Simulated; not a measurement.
**Ga chain started as a dimerised line: one chain at several levels of theory**

How many channels does the Ga chain started as a dimerised line carry, and how sure is the answer?

Program: an electronic-structure code. Level of theory: DFT PBE, plane waves, PAW; relaxation of a chain's period, in the first sound run; inputs show where later runs differ. Results are calculated unless marked as measured.

## Step 1: Set-up

The cell holds 2 atoms: 2 Ga. Cell: a = 7.500 Å, b = 7.500 Å, c = 4.636 Å, α = 90.0°, β = 90.0°, γ = 90.0°. Vacuum lies along a and b. The structure's axis is c.

## Step 2: Relaxation of atoms and period, level PBE, cutoff 420 eV

Band widths follow the bond lengths, so the chain is relaxed first. The atoms and the third cell vector are free; the box across stays fixed as vacuum. Moments are seeded so that a magnetic state can form if it lies lower. A Fermi-Dirac smearing is set since the result may be a metal. The pressure printed is a third of the stress's trace over the whole box, vacuum included; only the stress along the axis is relaxed.

input.yaml reads:

```yaml
crystal:
  lattice:
    - [7.5, 0.0, 0.0]
    - [0.0, 7.5, 0.0]
    - [0.0, 0.0, 4.636]
  atoms:
    - { symbol: Ga, position: [0.5, 0.5, 0.0], spin: 0.5 }
    - { symbol: Ga, position: [0.5, 0.5, 0.45], spin: 0.5 }
magnetization:
  spin_polarized: true
kpoints:
  mp_grid: { grid: [1, 1, 18] }
scf:
  occupations: { method: fermi_dirac, width: 0.05 }
hamiltonian:
  xc: pbe
relax:
  cell: { fix: [a, b, alpha, beta, gamma] }
  max_steps: 60
```

Run with:

```sh
$ dft run input.yaml --threads 4 --pin off --max-ram 8192MiB --backend cpu --events-out ev --progress --plain --runs-dir out
```

Numbers of over 12 decimals in the logs are rounded to 6 here.

The log of the run:

```text
Engine: dft, aarch64-unknown-linux-gnu
Pseudopotentials: kind: paw
Pseudopotential: Ga, paw, valence charge 13, recommended cutoff 420 eV (normal), Ga.paw
Functional definition: PBE
  parameter kappa = 0.804
  parameter beta = 0.066725
  exchange = pbe_x(kappa = kappa, mu = beta*pi^2/3)
  correlation = pbe_c(beta = beta)
Crystal: 2 atoms, lattice volume = 260.775 Å³
Basis set: ecut = 420 eV, 5111 PW (Γ), exchange–correlation on 108×108×64 points (8 copies of the dense FFT grid, shifted against one another)
Bands: 18, of which v1, the nominal top of the filled ones, is band 13 counted from 1 (12 counted from 0)
Symmetry: 16 space group operations
Space group: P4/mmm (ITA 123), of the structure as read, at distance tolerance 6.4e-5 Å
Magnetic group: BNS 123.339 (UNI 999), of the structure as read, at distance tolerance 6.4e-5 Å
k-points: 10 of 18
Non-local potential: Ga, projectors of the file, l = 0: 2, l = 1: 2, l = 2: 3, l = 3: 1
PAW form: soft (Blöchl's): semilocal exchange-correlation on the pseudo side does not see the compensation charge
PAW one-centre angular grid: Ga, 590 points (default); XC on 64 Gauss nodes
Initial density: superposition of atomic densities (neutral atoms: chi_scale 0, normalization atom)
Starting moments: Σ|m| = 1 μB on 2 of 2 sites
Initial wavefunctions: pseudopotential atomic-orbital guess
Functional: x = pbe(κ = 0.804, μ = 0.219515), c = pbe(β = 0.066725)
iter 1 solved again at ethr=2.20e-3 eV; its pass at ethr=3.10e-3 eV (dr2=5.73e-1 eV) is discarded
SCF iter   1: F=—  HF=-7562.892938 eV  |F-HF|=—  |Δ(HF+E_count)|=         —  Δρ=2.23e-2 (↑2.23e-2 ↓2.07e-2)  dr2=5.78e-1  dr2_m=9.99e-1  M=0.188 μB ∫|m|=0.188 μB  β_m=0.30  ethr=2.20e-3  ⟨swp⟩=1.0  Hψ=2274  notcnv=0
preconditioner: auto → LDOS  [metal: Δε(μ)=0.138 eV  Ē_g=15.583 eV  σ=0.050 eV  W_gap=0.45  n_scr=30 (ndim 8)  ℏωp=11.7 eV  f_vac=0.641  D(μ)=2.82/eV (n_scr^D=10)]
spin=Collinear: LDOS preconditioning applied to the charge; magnetization (m = ρ↑ − ρ↓) channel mixes plain (no charge-response kernel on spin).
SCF iter   2: F=—  HF=-7562.827089 eV  |F-HF|=—  |Δ(HF+E_count)|=   6.58e-2  Δρ=1.52e-2 (↑1.50e-2 ↓1.52e-2)  dr2=2.64e-1  dr2_m=4.99e-1  M=0.162 μB ∫|m|=0.162 μB  β_m=0.30  ethr=2.20e-3  ⟨swp⟩=2.0  Hψ=418  notcnv=0
SCF iter   3: F=—  HF=-7562.766726 eV  |F-HF|=—  |Δ(HF+E_count)|=   6.04e-2  Δρ=1.08e-2 (↑9.72e-3 ↓1.08e-2)  dr2=2.22e-2  dr2_m=2.50e-1  M=0.146 μB ∫|m|=0.146 μB  β_m=0.30  ethr=1.02e-3  ⟨swp⟩=2.6  Hψ=534  notcnv=0
SCF iter   4: F=—  HF=-7562.777631 eV  |F-HF|=—  |Δ(HF+E_count)|=   1.09e-2  Δρ=7.28e-3 (↑7.23e-3 ↓7.28e-3)  dr2=6.16e-3  dr2_m=1.25e-1  M=0.131 μB ∫|m|=0.131 μB  β_m=0.30  ethr=8.53e-5  ⟨swp⟩=2.9  Hψ=735  notcnv=0
SCF iter   5: F=—  HF=-7562.785032 eV  |F-HF|=—  |Δ(HF+E_count)|=   7.40e-3  Δρ=5.12e-3 (↑5.11e-3 ↓5.12e-3)  dr2=1.35e-3  dr2_m=6.23e-2  M=0.115 μB ∫|m|=0.116 μB  β_m=0.30  ethr=2.37e-5  ⟨swp⟩=2.5  Hψ=592  notcnv=0
SCF iter   6: F=—  HF=-7562.788178 eV  |F-HF|=—  |Δ(HF+E_count)|=   3.15e-3  Δρ=3.63e-3 (↑3.59e-3 ↓3.63e-3)  dr2=2.30e-4  dr2_m=3.11e-2  M=0.103 μB ∫|m|=0.105 μB  β_m=0.30  ethr=5.20e-6  ⟨swp⟩=2.5  Hψ=596  notcnv=0
SCF iter   7: F=—  HF=-7562.789725 eV  |F-HF|=—  |Δ(HF+E_count)|=   1.55e-3  Δρ=2.58e-3 (↑2.58e-3 ↓2.52e-3)  dr2=2.77e-5  dr2_m=1.55e-2  M=0.092 μB ∫|m|=0.094 μB  β_m=0.30  ethr=8.84e-7  ⟨swp⟩=2.4  Hψ=605  notcnv=0
Mixer restart at iter 7: flushing history
spin-set hold released at iteration 7 (site moments contracting): the magnetisation degrees of freedom join the quasi-Newton model from the next iteration; the mixer history was flushed
SCF iter   8: F=—  HF=-7562.790545 eV  |F-HF|=—  |Δ(HF+E_count)|=   8.21e-4  Δρ=1.82e-3 (↑1.82e-3 ↓1.78e-3)  dr2=1.51e-5  dr2_m=7.74e-3  M=0.083 μB ∫|m|=0.085 μB  β_m=0.65  ethr=1.07e-7  ⟨swp⟩=2.3  Hψ=636  notcnv=0
SCF iter   9: F=—  HF=-7562.791683 eV  |F-HF|=—  |Δ(HF+E_count)|=   1.14e-3  Δρ=1.05e-4 (↑1.00e-4 ↓1.05e-4)  dr2=4.08e-7  dr2_m=2.50e-5  M=0.048 μB ∫|m|=0.051 μB  β_m=0.82  ethr=5.80e-8  ⟨swp⟩=2.0  Hψ=680  notcnv=0
SCF iter  10: F=—  HF=-7562.791781 eV  |F-HF|=—  |Δ(HF+E_count)|=   9.72e-5  Δρ=7.42e-5 (↑7.42e-5 ↓7.39e-5)  dr2=8.88e-8  dr2_m=1.31e-5  M=0.036 μB ∫|m|=0.038 μB  β_m=0.91  ethr=1.57e-9  ⟨swp⟩=3.0  Hψ=696  notcnv=0
SCF iter  11: F=—  HF=-7562.791890 eV  |F-HF|=—  |Δ(HF+E_count)|=   1.10e-4  Δρ=2.89e-5 (↑2.46e-5 ↓2.89e-5)  dr2=5.27e-7  dr2_m=1.53e-6  M=0.012 μB ∫|m|=0.013 μB  β_m=0.96  ethr=3.41e-10  ⟨swp⟩=4.0  Hψ=950  notcnv=0
SCF iter  12: F=—  HF=-7562.791904 eV  |F-HF|=—  |Δ(HF+E_count)|=   1.37e-5  Δρ=1.77e-5 (↑1.77e-5 ↓1.27e-5)  dr2=9.72e-7  dr2_m=1.91e-7  M=0.004 μB ∫|m|=0.005 μB  β_m=0.96  ethr=3.41e-10  ⟨swp⟩=3.0  Hψ=903  notcnv=0
SCF iter  13: F=—  HF=-7562.791905 eV  |F-HF|=—  |Δ(HF+E_count)|=   7.13e-7  Δρ=7.20e-7 (↑5.87e-7 ↓7.20e-7)  dr2=4.97e-9  dr2_m=2.89e-10  M=-0.000 μB ∫|m|=0.000 μB  β_m=0.98  ethr=3.41e-10  ⟨swp⟩=2.2  Hψ=1525  notcnv=0
SCF iter  14: F=-7562.791905 eV  HF=-7562.791905 eV  |F-HF|=8.47e-10  |Δ(HF+E_count)|=   4.05e-9  Δρ=2.50e-7 (↑2.05e-7 ↓2.50e-7)  dr2=1.36e-9  dr2_m=9.67e-12  M=-0.000 μB ∫|m|=0.000 μB  ethr=1.91e-11  ⟨swp⟩=3.0  Hψ=967  notcnv=0
WARN: the starting moments were not kept: the SCF closed with an absolute magnetisation of 2.9e-5 μB, where they sum to 1 μB in size (2 sites). That is at most 0.1 of that sum. Measured as dr2_m measures the in/out step, that magnetisation stands 3.8e-11 eV from none, at or under the dr2_threshold of 1.0e-7 eV: it is no larger than a step whose dr2_m would equal this threshold. The system may hold no moment; this SCF [...]
SCF 1 converged in 14 iterations: F = -7562.791905 eV  dr2 = 1.36e-9
  greatest PAW one-centre occupation: 0.995 electrons in one spin orbital (limit 2), on the Ga atom at site 1 (counted from 0), in its partial waves of l = 2
relax step   1: F+E_penalty+E_count = -7562.79190491 eV  Δ(F+E_penalty+E_count) = +0.000e0 eV  max|allowed force component| = 4.964e0 eV/Å  Δτ_max = 0.0000 Å  P = +0.814 GPa  Ω = 260.775 Å³  fix = [a, b, alpha, beta, gamma]  reactions: a +0.185, b +0.185 GPa  (14 SCF iters, dr2 threshold 1.00e-7 eV, accepted)
Crystal: 2 atoms, lattice volume = 255.371 Å³
Basis set: ecut = 420 eV, 5023 PW (Γ), exchange–correlation on 108×108×64 points (8 copies of the dense FFT grid, shifted against one another)
Initial density: handed on by an earlier stage of this run
Starting moments: Σ|m| = 1 μB on 2 of 2 sites; this step starts from the density that it was given
Initial wavefunctions: those handed on with the density
[...]
SCF iter   3: F=—  HF=-7563.339198 eV  |F-HF|=—  |Δ(HF+E_count)|=   6.73e-5  Δρ=2.63e-5 (↑2.63e-5 ↓2.16e-5)  dr2=2.50e-6  dr2_m=3.45e-7  M=-0.000 μB ∫|m|=0.000 μB  β_m=0.48  ethr=6.73e-7  ⟨swp⟩=2.0  Hψ=420  notcnv=0
iter 4 did not close the SCF: its close was put off for a magnetic moment that had not settled (scf_convergence_deferred on its scf_iter line)
SCF iter   4: F=-7563.339196 eV  HF=-7563.339195 eV  |F-HF|=1.31e-7  |Δ(HF+E_count)|=   2.24e-6  Δρ=8.53e-6 (↑8.53e-6 ↓7.90e-6)  dr2=1.25e-7  dr2_m=1.16e-7  M=-0.000 μB ∫|m|=0.000 μB  β_m=0.60  ethr=7.69e-10  ⟨swp⟩=4.0  Hψ=1234  notcnv=0
iter 5 did not close the SCF: its close was put off for a magnetic moment that had not settled (scf_convergence_deferred on its scf_iter line)
SCF iter   5: F=-7563.339196 eV  HF=-7563.339196 eV  |F-HF|=5.58e-9  |Δ(HF+E_count)|=   1.47e-7  Δρ=2.32e-6 (↑2.32e-6 ↓1.93e-6)  dr2=1.63e-8  dr2_m=2.98e-9  M=-0.000 μB ∫|m|=0.000 μB  β_m=0.79  ethr=4.83e-10  ⟨swp⟩=2.0  Hψ=1213  notcnv=0
iter 6 did not close the SCF: its close was put off for a magnetic moment that had not settled (scf_convergence_deferred on its scf_iter line)
SCF iter   6: F=-7563.339196 eV  HF=-7563.339196 eV  |F-HF|=2.84e-10  |Δ(HF+E_count)|=   1.05e-8  Δρ=2.06e-7 (↑2.06e-7 ↓2.02e-7)  dr2=1.10e-10  dr2_m=7.41e-11  M=-0.000 μB ∫|m|=0.000 μB  β_m=0.88  ethr=6.28e-11  ⟨swp⟩=1.0  Hψ=1064  notcnv=0
SCF iter   7: F=-7563.339196 eV  HF=-7563.339196 eV  |F-HF|=5.28e-11  |Δ(HF+E_count)|=  3.97e-10  Δρ=8.13e-8 (↑6.65e-8 ↓8.13e-8)  dr2=2.24e-12  dr2_m=1.24e-11  M=-0.000 μB ∫|m|=0.000 μB  ethr=1.00e-12  ⟨swp⟩=1.0  Hψ=923  notcnv=0
the starting moments were not kept: the SCF closed with an absolute magnetisation of 1.6e-5 μB, where they sum to 1 μB in size (2 sites). That is at most 0.1 of that sum. Measured as dr2_m measures the in/out step, that magnetisation stands 1.0e-11 eV from none, at or under the dr2_threshold of 2.0e-7 eV: it is no larger than a step whose dr2_m would equal this threshold.
SCF 3 converged in 7 iterations: F = -7563.339196 eV  dr2 = 2.24e-12
relax step   3: F+E_penalty+E_count = -7563.33919561 eV  Δ(F+E_penalty+E_count) = -2.880e-3 eV  max|allowed force component| = 1.441e-1 eV/Å  Δτ_max = 0.0022 Å  P = +0.184 GPa  Ω = 256.910 Å³  energy of the carried Pulay correction = +1.507e-4 eV  fix = [a, b, alpha, beta, gamma]  reactions: a +0.197, b +0.197 GPa  (7 SCF iters, dr2 threshold 2.00e-7 eV, accepted)
[...]
relax step   4: F+E_penalty+E_count = -7563.33996933 eV  Δ(F+E_penalty+E_count) = -7.737e-4 eV  max|allowed force component| = 3.961e-3 eV/Å  Δτ_max = 0.0033 Å  P = +0.138 GPa  Ω = 257.516 Å³  energy of the carried Pulay correction = +1.269e-4 eV  fix = [a, b, alpha, beta, gamma]  reactions: a +0.197, b +0.197 GPa  (6 SCF iters, dr2 threshold 2.00e-7 eV, accepted)
Initial wavefunctions: pseudopotential atomic-orbital guess (no wavefunctions were taken with the density)
iter 1 solved again at ethr=1.29e-7 eV; its pass at ethr=3.10e-3 eV (dr2=3.34e-5 eV) is discarded
SCF iter   1: F=—  HF=-7563.339902 eV  |F-HF|=—  |Δ(HF+E_count)|=         —  Δρ=3.02e-6 (↑3.02e-6 ↓2.97e-6)  dr2=2.40e-8  dr2_m=2.28e-11  M=-0.000 μB ∫|m|=0.000 μB  β_m=0.30  ethr=1.29e-7  ⟨swp⟩=3.7  Hψ=2792  notcnv=0
preconditioner: auto → Resta (q_TF=auto, 1.862 Å⁻¹)  ε∞=1.6  [insulator: Δε(μ)=0.220 eV  Ē_g=15.514 eV  σ=0.050 eV  W_gap=0.80  n_scr=30 (ndim 8)  ℏωp=11.8 eV  f_vac=0.666  D(μ)=1.68/eV (n_scr^D=4)  ε∞_Penn≈1.6  vacuum switching on, ρ_ref=1.7e-2 e/Å³]
spin=Collinear: Resta preconditioning applied to the charge; magnetization (m = ρ↑ − ρ↓) channel mixes plain (no charge-response kernel on spin).
SCF iter   2: F=—  HF=-7563.339877 eV  |F-HF|=—  |Δ(HF+E_count)|=   2.55e-5  Δρ=2.75e-6 (↑2.75e-6 ↓2.70e-6)  dr2=2.76e-8  dr2_m=1.50e-11  M=-0.000 μB ∫|m|=0.000 μB  β_m=0.48  ethr=9.25e-11  ⟨swp⟩=2.0  Hψ=620  notcnv=0
SCF iter   3: F=—  HF=-7563.339877 eV  |F-HF|=—  |Δ(HF+E_count)|=   1.48e-8  Δρ=6.81e-7 (↑6.81e-7 ↓6.60e-7)  dr2=1.21e-9  dr2_m=4.58e-12  M=-0.000 μB ∫|m|=0.000 μB  β_m=0.51  ethr=9.25e-11  ⟨swp⟩=2.0  Hψ=420  notcnv=0
SCF iter   4: F=—  HF=-7563.339877 eV  |F-HF|=—  |Δ(HF+E_count)|=  7.77e-10  Δρ=8.80e-8 (↑8.80e-8 ↓8.68e-8)  dr2=7.02e-11  dr2_m=1.33e-12  M=-0.000 μB ∫|m|=0.000 μB  β_m=0.75  ethr=4.66e-12  ⟨swp⟩=2.0  Hψ=620  notcnv=0
SCF iter   5: F=-7563.339877 eV  HF=-7563.339877 eV  |F-HF|=8.19e-12  |Δ(HF+E_count)|=  2.06e-10  Δρ=3.54e-8 (↑3.54e-8 ↓2.97e-8)  dr2=6.74e-12  dr2_m=2.69e-13  M=-0.000 μB ∫|m|=0.000 μB  ethr=1.00e-12  ⟨swp⟩=5.6  Hψ=1453  notcnv=0
the starting moments were not kept: the SCF closed with an absolute magnetisation of 2.4e-6 μB, where they sum to 1 μB in size (2 sites). That is at most 0.1 of that sum. Measured as dr2_m measures the in/out step, that magnetisation stands 2.4e-13 eV from none, at or under the dr2_threshold of 2.0e-11 eV: it is no larger than a step whose dr2_m would equal this threshold.
SCF 5 converged in 5 iterations: F = -7563.339877 eV  dr2 = 6.74e-12
relax step   5: F+E_penalty+E_count = -7563.33987690 eV  Δ(F+E_penalty+E_count) = +9.243e-5 eV  max|allowed force component| = 3.961e-3 eV/Å  Δτ_max = 0.0000 Å  P = +0.138 GPa  Ω = 257.516 Å³  fix = [a, b, alpha, beta, gamma]  reactions: a +0.197, b +0.197 GPa  stress off target by 1.82e-2 GPa on what of the cell is left free  SCF on the basis re-selected at this cell (its energy is not comparable with the rows above)  (5 SCF iters)
basis re-selected at this cell: Δ(F+E_penalty+E_count) = +9.243e-5 eV, ΔP = -0.000 GPa vs the last step (what re-selecting the basis moved, of the pressure what is left beyond the Pulay correction that the steps carried, after the strain that the cell walked since its last selection, with what the two solves' SCF thresholds leave and, on support functions, any second-order correction that the steps lacked; it is no m [...]
SCF converged after 5 iterations
Magnetization: -0.0000 μB (13.0000 up, 13.0000 down)
Absolute magnetization: 0.0000 μB (∫|ρ↑−ρ↓|, with the PAW one-centre terms)
Spin contamination: 0.0000 ħ² per cell (⟨S²⟩ above its minimum at these occupations)
Per-site moments (μB) at R_I (Å): [(-1.5667072054808908e-7, 0.944148), (-1.5667072080638336e-7, 0.944148)]
Free energy (F): -7563.339877 eV
Harris-Foulkes:  -7563.339877 eV  (|F-HF|=8.19e-12)
Internal energy: -7563.324174 eV  (E = F + TS)
E sigma→0 (E₀):  -7563.332025 eV
Entropy (-TS):   -0.015703 eV (-7.851 meV/atom)
Fermi energy:    -2.090801 eV
--- Per-component energies (eV) ---
  E_band       = -381.866362
  E_kinetic    = 228.139462
  E_local      = -7506.832820  (includes V_loc(G=0)·N_el)
  E_nonlocal   = 843.354792
  E_hartree    = 3488.025873
  E_xc         = -135.899327
  E_vxc        = -112.312617  (∫ρ·V_xc dr)
  E_paw        = -3970.469083  (= ΣΔE_a)
  E_vpaw       = -810.266974  (= ΣTr[D̂ρ^β])
  E_aug_tail   = -0.000234  (compensation charges beyond the density's cutoff)
  E_ewald      = -509.642837
  E_smearing   = -0.015703  (= −TS)
  E_closure    = -0.000000  (closes the sum)
  Σ components = -7563.339877   (vs F -7563.339877, Δ=0.00e0)
--- Forces (eV/Å), atoms counted from 1 ---
  atom   1  Ga     0.00000000    -0.00000000    -0.00396140
  atom   2  Ga     0.00000000    -0.00000000     0.00396140
  max |Σ_I F_I| component: 1.25e-24 eV/Å
--- Stress (GPa, compression-positive) ---
        0.197396      -0.000000      -0.000000
       -0.000000       0.197396       0.000000
       -0.000000       0.000000       0.018176
  P = ⅓ Tr σ = 0.1377 GPa (1.377 kbar)
--- Relaxed structure (4 steps of the walk, 4 accepted, 1 SCFs on fresh bases) ---
  F+E_penalty+E_count = -7563.33987690 eV   max|allowed force component| = 3.961e-3 eV/Å   (the final SCF, on the basis selected at the relaxed cell)
  cell:  # Å, volume = 257.5158 Å³
    - [7.5, 0.0, 0.0]
    - [0.0, 7.5, 0.0]
    - [0.0, 0.0, 4.578059]
  atoms:
    - { symbol: Ga, position: [0.5, 0.5, -0.024980] }
    - { symbol: Ga, position: [0.5, 0.5, 0.474980] }
```

Run time: 7.6 s. Hardware: 4 threads of Arm Neoverse V2, shared host; peak memory 0.53 GiB; 27 s of CPU time.

Relaxation path:

```
step  energy less that of the first step (eV)  largest force component (eV/Å)  pressure (GPa)  volume (Å³)
   1                                   0.0000                          4.9643            0.81       260.78
   2                                  -0.5444                          0.0525            0.32       255.37
   3                                  -0.5473                          0.1441            0.18       256.91
   4                                  -0.5481                          0.0040            0.14       257.52
  5*                                  -0.5480                          0.0040            0.14       257.52
```

Relaxation steps marked * repeat the geometry before them on a plane-wave basis chosen anew for their cell, so energy and pressure can jump there.

The run keeps the 16 symmetry operations that it works with, so distortions that break them were not tested.

```csv
cell as run,before,after,change
c (Å),4.636,4.578,-1.2 %
```

The atoms that moved most (Å, along periodic axes as changes of fractional coordinates times the final cell, across vacuum about the mean position):

```csv
atom,dx,dy,dz,length
Ga1,0.000,0.000,-0.114,0.114
Ga2,0.000,0.000,0.114,0.114
```

The relaxed structure:

```xyz
2
Lattice="7.5000 0.0000 0.0000 0.0000 7.5000 0.0000 0.0000 0.0000 4.5781" Properties=species:S:1:pos:R:3
Ga    3.7500    3.7500   -0.1144
Ga    3.7500    3.7500    2.1745
```

Numbers from this step:

| Quantity | Value |
| --- | --- |
| energy at zero smearing | -7563.3320 eV |
| cell length along the wire | 4.578 Å |

The cell's length comes to 4.578 Å with no moment. The two atoms stand evenly on a line, so the true period is half of it.

(Continued in part 2 of 4.)

[Logs are printed without paths, hosts, clocks, repeated set-up lines and the standing remarks that a program may print on its own settings, such as how far it seeks lower states.]

[Hosts, paths, dates, database ids (printed as entryN), source tags and the programs' standing remarks are cut or masked in the printed files.]
